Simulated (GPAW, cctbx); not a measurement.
# Bonding in MnSn3S4 as X-rays see it

Aim: compute the bonding part of the density of MnSn3S4, find which reflections carry it, and see how it biases an ordinary refinement.

The cell comes from substitution in a known structure type and wasn't matched to any measured phase. All numbers below are calculated.

### 1. Relax the structure

The density hangs on the geometry, so cell and atoms are relaxed first, with the symmetry held. The cutoff is set higher than for the density because stress converges slowly with plane waves.

Settings: GPAW 26.7.0, PBE, 570 eV, 3×3×3 k-points, Fermi–Dirac width 0.05 eV, spin-polarised, BFGS to 0.03 eV/Å.

```text
cell
1.0
     5.732000000    0.000000000    0.000000000
     0.000000000    5.732000000    0.000000000
     0.000000000    0.000000000    5.732000000
Sn Mn S
3 1 4
Direct
0.500000000 0.500000000 0.000000000
0.500000000 0.000000000 0.500000000
0.000000000 0.500000000 0.500000000
0.000000000 0.000000000 0.000000000
0.728000000 0.272000000 0.728000000
0.272000000 0.728000000 0.728000000
0.728000000 0.728000000 0.272000000
0.272000000 0.272000000 0.272000000
```

```console
$ OMP_NUM_THREADS=1 mpirun -n 4 gpaw python run.py > gpaw.log
```

```text
BFGS:    0      -34.631241        2.606262
BFGS:    1      -35.283417        2.486903
BFGS:    2      -37.550374        1.955701
BFGS:    3      -39.164929        1.268736
BFGS:    4      -39.979576        0.618471
BFGS:    5      -40.041818        0.430135
BFGS:    6      -40.058037        0.402721
BFGS:    7      -40.179541        0.027682
cell  6.2381 6.2381 6.2381  90.00 90.00 90.00
volume 242.753 A^3, largest force 0.015 eV/A, largest stress 0.05 GPa
```

The cell moved far, while the k-mesh and basis were chosen for the start, so the final shape may be somewhat biased.

After 7 steps the volume has changed by +28.9 % and the energy by -5.548 eV; the largest stress left is 0.05 GPa. It took 3.6 min on 4 cores of Arm Neoverse V1 (shared host), peak memory 1.5 GiB.

Relaxed structure: P-43m (no. 215), a = 6.2381 Å, b = 6.2381 Å, c = 6.2381 Å, α = 90.00°, β = 90.00°, γ = 90.00°.

| atom | mult. | x | y | z |
| --- | --- | --- | --- | --- |
| Sn1 | 3 | 1/2 | 1/2 | 0 |
| Mn1 | 1 | 0 | 0 | 0 |
| S1 | 4 | 0.7774 | 0.2226 | 0.7774 |

### 2. Density and charge transfer

X-rays see the whole electron density, so the PAW density is rebuilt with its core regions. Subtracting spherical free atoms from the same code cancels the cores and leaves the deformation density Δρ, the part due to bonding.

Settings: PBE, 450 eV, 3×3×3 k-points, Fermi–Dirac width 0.05 eV, spin-polarised; primitive cell of 8 atoms.

```console
$ OMP_NUM_THREADS=1 mpirun -n 4 gpaw python run.py > gpaw.log
```

```text
|iter:   1|       0s |  -42.221815 | +0.07 |       |  +4.0050|
|iter:   2|       1s |  -41.487329 | -1.23 | -1.05 |  +4.0537|
|iter:   3|       2s |  -40.156326 | -1.29 | -1.11 |  +4.3305|
...
|iter:  10|      11s |  -40.040845c| -6.42 | -4.01c|  +4.9998|
|iter:  11|      12s |  -40.040846c| -7.16 | -4.53c|  +4.9997|
|iter:  12|      13s |  -40.040846c| -7.62c| -4.98c|  +4.9996|
```

```text
grid (64, 64, 64)  electrons 239.000  moved by bonding 1.732 e
deformation density beyond 0.5 A of the nuclei: max 0.104, min -0.041 e/A^3
atom        x       y       z   Voronoi charge  moment
Sn1    0.5000  0.5000  0.0000      0.350       0.03
Sn2    0.5000  0.0000  0.5000      0.350       0.03
Sn3    0.0000  0.5000  0.5000      0.350       0.03
Mn4    0.0000  0.0000  0.0000      0.138       3.98
S 5    0.7774  0.2226  0.7774     -0.297       0.04
S 6    0.2226  0.7774  0.7774     -0.297       0.04
S 7    0.7774  0.7774  0.2226     -0.297       0.04
S 8    0.2226  0.2226  0.2226     -0.297       0.04
mean inner potential of superposed free atoms 11.934 V
total magnetic moment 5.000 muB
```

Deformation density in a plane through the shortest contact of the Mn atom at the origin, in 0.01 e/Å³ (clipped at ±99); x from -1.6 to 4.0 Å, y from 2.4 down to -2.4 Å:

```text
  7   .   .   .   0   1   0   0   0   0   0   0  -1  -1  -1  -1
  5  -1   .   .   1   2   0   0   0   0   0   0  -1  -1  -1  -1
  3   2   5   8   7   3   0   0   0   0   0   0   0   0  -1  -1
  1   3   7   9   6   1  -2  -1   0   1   1   2   2   1   0  -1
  0   0   2   1   0  -3  -3   0   2   2   0   2   3   3   1   0
 -2  -3  -3   5   .   8  -1   2   7   4  -3   .   1   2   2   0
 -2  -3  -3   9   .   .   4   4  10   6   .   .  -3   1   1   0
 -2  -3  -4   4   .   9   0   2   7   5  -2   .   2   3   2   0
 -1  -2  -3  -4  -2  -3  -3   0   3   3   2   5   7   5   2   0
 -1  -1  -1  -2  -3  -3  -3  -1   0   1   2   5   6   4   1  -1
  0   0  -1  -1  -2  -2  -2  -1  -1   0   0   1   1   0  -2  -2
  0   0   0  -1  -1  -1  -1  -1  -1  -1  -2  -2  -1   0   0   0
  0   0   0  -1  -1  -1  -1  -1  -1  -2  -2  -2   3   .   .   .
```

Atoms in or within 0.15 Å of the plane: Mn (0.0, 0.0), S (2.4, 0.0), S (-0.8, 2.3) Å. Dots mark points within about 0.45 Å of a nucleus; large values next to them are atomic features.

S gains most (-0.30 e) and Sn loses most (+0.35 e); S is the most electronegative element, but the order of the others doesn't follow electronegativity. Such charges fall far short of formal ones, since overlapping free atoms already put density on their neighbours. Along the shortest contact from the Mn atom at the map's origin, Mn–S at 2.40 Å, Δρ is +0.08 e/Å³ at the midpoint and highest, +0.10, 1.50 Å from Mn (points within 0.5 Å of a nucleus left out): a modest build-up. At the midpoints of other shortest contacts it is +0.05 (Sn–S, 2.81 Å) e/Å³. Point values carry grid noise of about 0.01 e/Å³. The cell's moment is 5.00 μB; the largest inside an atomic sphere is 3.98 μB. The run needed 12 iterations, 20 s.

### 3. Structure factors

The Fourier components of Δρ, added to those of the free atoms, give the static X-ray structure factors; the Mott–Bethe relation turns them into the Fourier components V of the potential that fast electrons feel.

```text
static structure factors of the conventional cell: F in electrons, V (Mott-Bethe) in volts
   h  k  l      d  |F| table  |F| free   |F| DFT   change   |V| free  |V| DFT  change %
   0  1  0  6.2381    14.035    14.008    13.699   -0.309     0.012    0.239        -
   0  1  1  4.4110    21.828    21.819    21.737   -0.082     0.477    0.507      6.3
   1  1  1  3.6016   161.199   161.256   161.596    0.340     6.070    5.951     -2.0
   0  2  0  3.1190   102.273   102.221   101.774   -0.447     2.304    2.386      3.6
   0  2  1  2.7898    29.356    29.433    29.422   -0.011     0.867    0.868      0.2
   1  2  1  2.5467    26.978    27.060    27.020   -0.040     0.915    0.917      0.3
   0  2  2  2.2055   171.405   171.351   171.486    0.134     5.542    5.530     -0.2
   1  2  2  2.0794    14.873    14.944    14.925   -0.019     0.231    0.232      0.3
   0  3  0  2.0794    40.341    40.464    40.337   -0.127     1.320    1.331      0.8
   0  3  1  1.9727    23.355    23.440    23.393   -0.047     0.513    0.517      0.7
   1  3  1  1.8809   130.197   130.074   130.040   -0.034     3.520    3.526      0.2
   2  2  2  1.8008    93.026    92.830    93.228    0.399     1.766    1.741     -1.4
   0  3  2  1.7301     2.082     2.108     2.162    0.055     0.389    0.392      0.8
   1  3  2  1.6672    19.208    19.251    19.207   -0.043     0.466    0.470      0.9
```

The largest X-ray change is -0.45 e on 020, 0.4 % of |F|. For electrons V goes as (Z − F)/g², so a change of F counts against Z − F, which is small at low angle and wherever the atoms' terms cancel: |V| of 011 moves by +6.3 % (0.48 to 0.51 V) against -0.4 % in |F|. The last three rows still change by up to 0.40 e; the table stops while the angles are still low. The tabulated Hartree–Fock atoms differ from the free DFT atoms by up to 0.20 e, so the choice of reference atom matters too.

### 4. Which functional?

The same geometry is run with other functionals, to see whether the bonding signal is larger than the spread between approximations. Free atoms are LDA for LDA and PBE otherwise. Any other changed setting is in the row's label.

```csv
run,ΔF 020 (e),ΔF 222 (e),ΔF 111 (e),q(S) (e),moved (e),time
PBE,-0.447,+0.399,+0.340,-0.297,1.732,20 s
LDA,-0.397,+0.367,+0.283,-0.271,1.587,19 s
RPBE,-0.475,+0.444,+0.378,-0.315,1.896,21 s
```

At the base's settings ΔF(020) spans -0.475 to -0.397 e, a spread of 17 % of the PBE value; over the three listed reflections the spread is at most 28 %, so the sign holds and the size hangs on the functional. Times are from shared hosts.

### 5. Refining ordinary atoms against data with bonding

Routine crystallography fits spherical atoms. To see the bias, intensities are simulated from tabulated atoms plus the DFT change ΔF, so that bonding alone can misfit (15894 reflections of the full sphere, merged to the counts below, to 0.4 Å, 1 % proportional noise plus counting noise, assumed isotropic U as listed, Δρ smeared by the mean U) and refined with cctbx over different ranges.

```
                    range  data      R1  GooF  U Sn1 (true 0.0028)  U Mn1 (true 0.0036)  U S1 (true 0.0042)  largest shift (Å)  Δρ max, min (e/Å³)
                 all data   808  0.0033  0.98               0.0028               0.0036              0.0042             0.0001         0.19, -0.30
 low resolution, d > 0.84   108  0.0028  1.14               0.0028               0.0035              0.0042             0.0001         0.10, -0.07
     high order, d < 0.75   662  0.0035  0.95               0.0028               0.0036              0.0042             0.0001         0.17, -0.28
occupancies free, d > 0.7   171  0.0026  1.03               0.0028               0.0038              0.0041             0.0000         0.09, -0.07
```

With all data GooF is 0.98, so at this noise the bonding hardly shows; the top residual peak lies 0.62 Å from Mn and 2.27 Å from S. No U is off by more than 3 s.u. at low resolution. With Sn1 held at 1 and the scale free, the other occupancies refine to Mn1 1.005(0.002) and S1 0.999(0.002), within three s.u. of full.

### 6. Answer

Bonding moves 1.73 e in the primitive cell of MnSn3S4 and changes the structure factors of the conventional cell in the table above by at most 0.45 e (020, 0.4 %), and among reflections above 2 % of the strongest by up to 2.2 % (010). The shortest bond, Mn–S, has Δρ = +0.08 e/Å³ at its midpoint. At the base's settings ΔF(020) spans -0.475 to -0.397 e, a spread of 17 % of the PBE value; over the three listed reflections the spread is at most 28 %, so the sign holds and the size hangs on the functional. With all data GooF is 0.98, so at this noise the bonding hardly shows. Limits: static density, frozen cores, no spin–orbit coupling; a ferromagnetic start is the only order tried, and the real ground state may be antiferromagnetic or insulating; no Hubbard U on Mn.

[Outputs are excerpts: Python notices, other lines and further rows are left out; steps that failed or that the build refused (PBEsol, TPSS) are not shown.]

[Logs are printed without paths, hosts, clocks, repeated set-up lines and the standing remarks that a program may print on its own settings, such as how far it seeks lower states.]
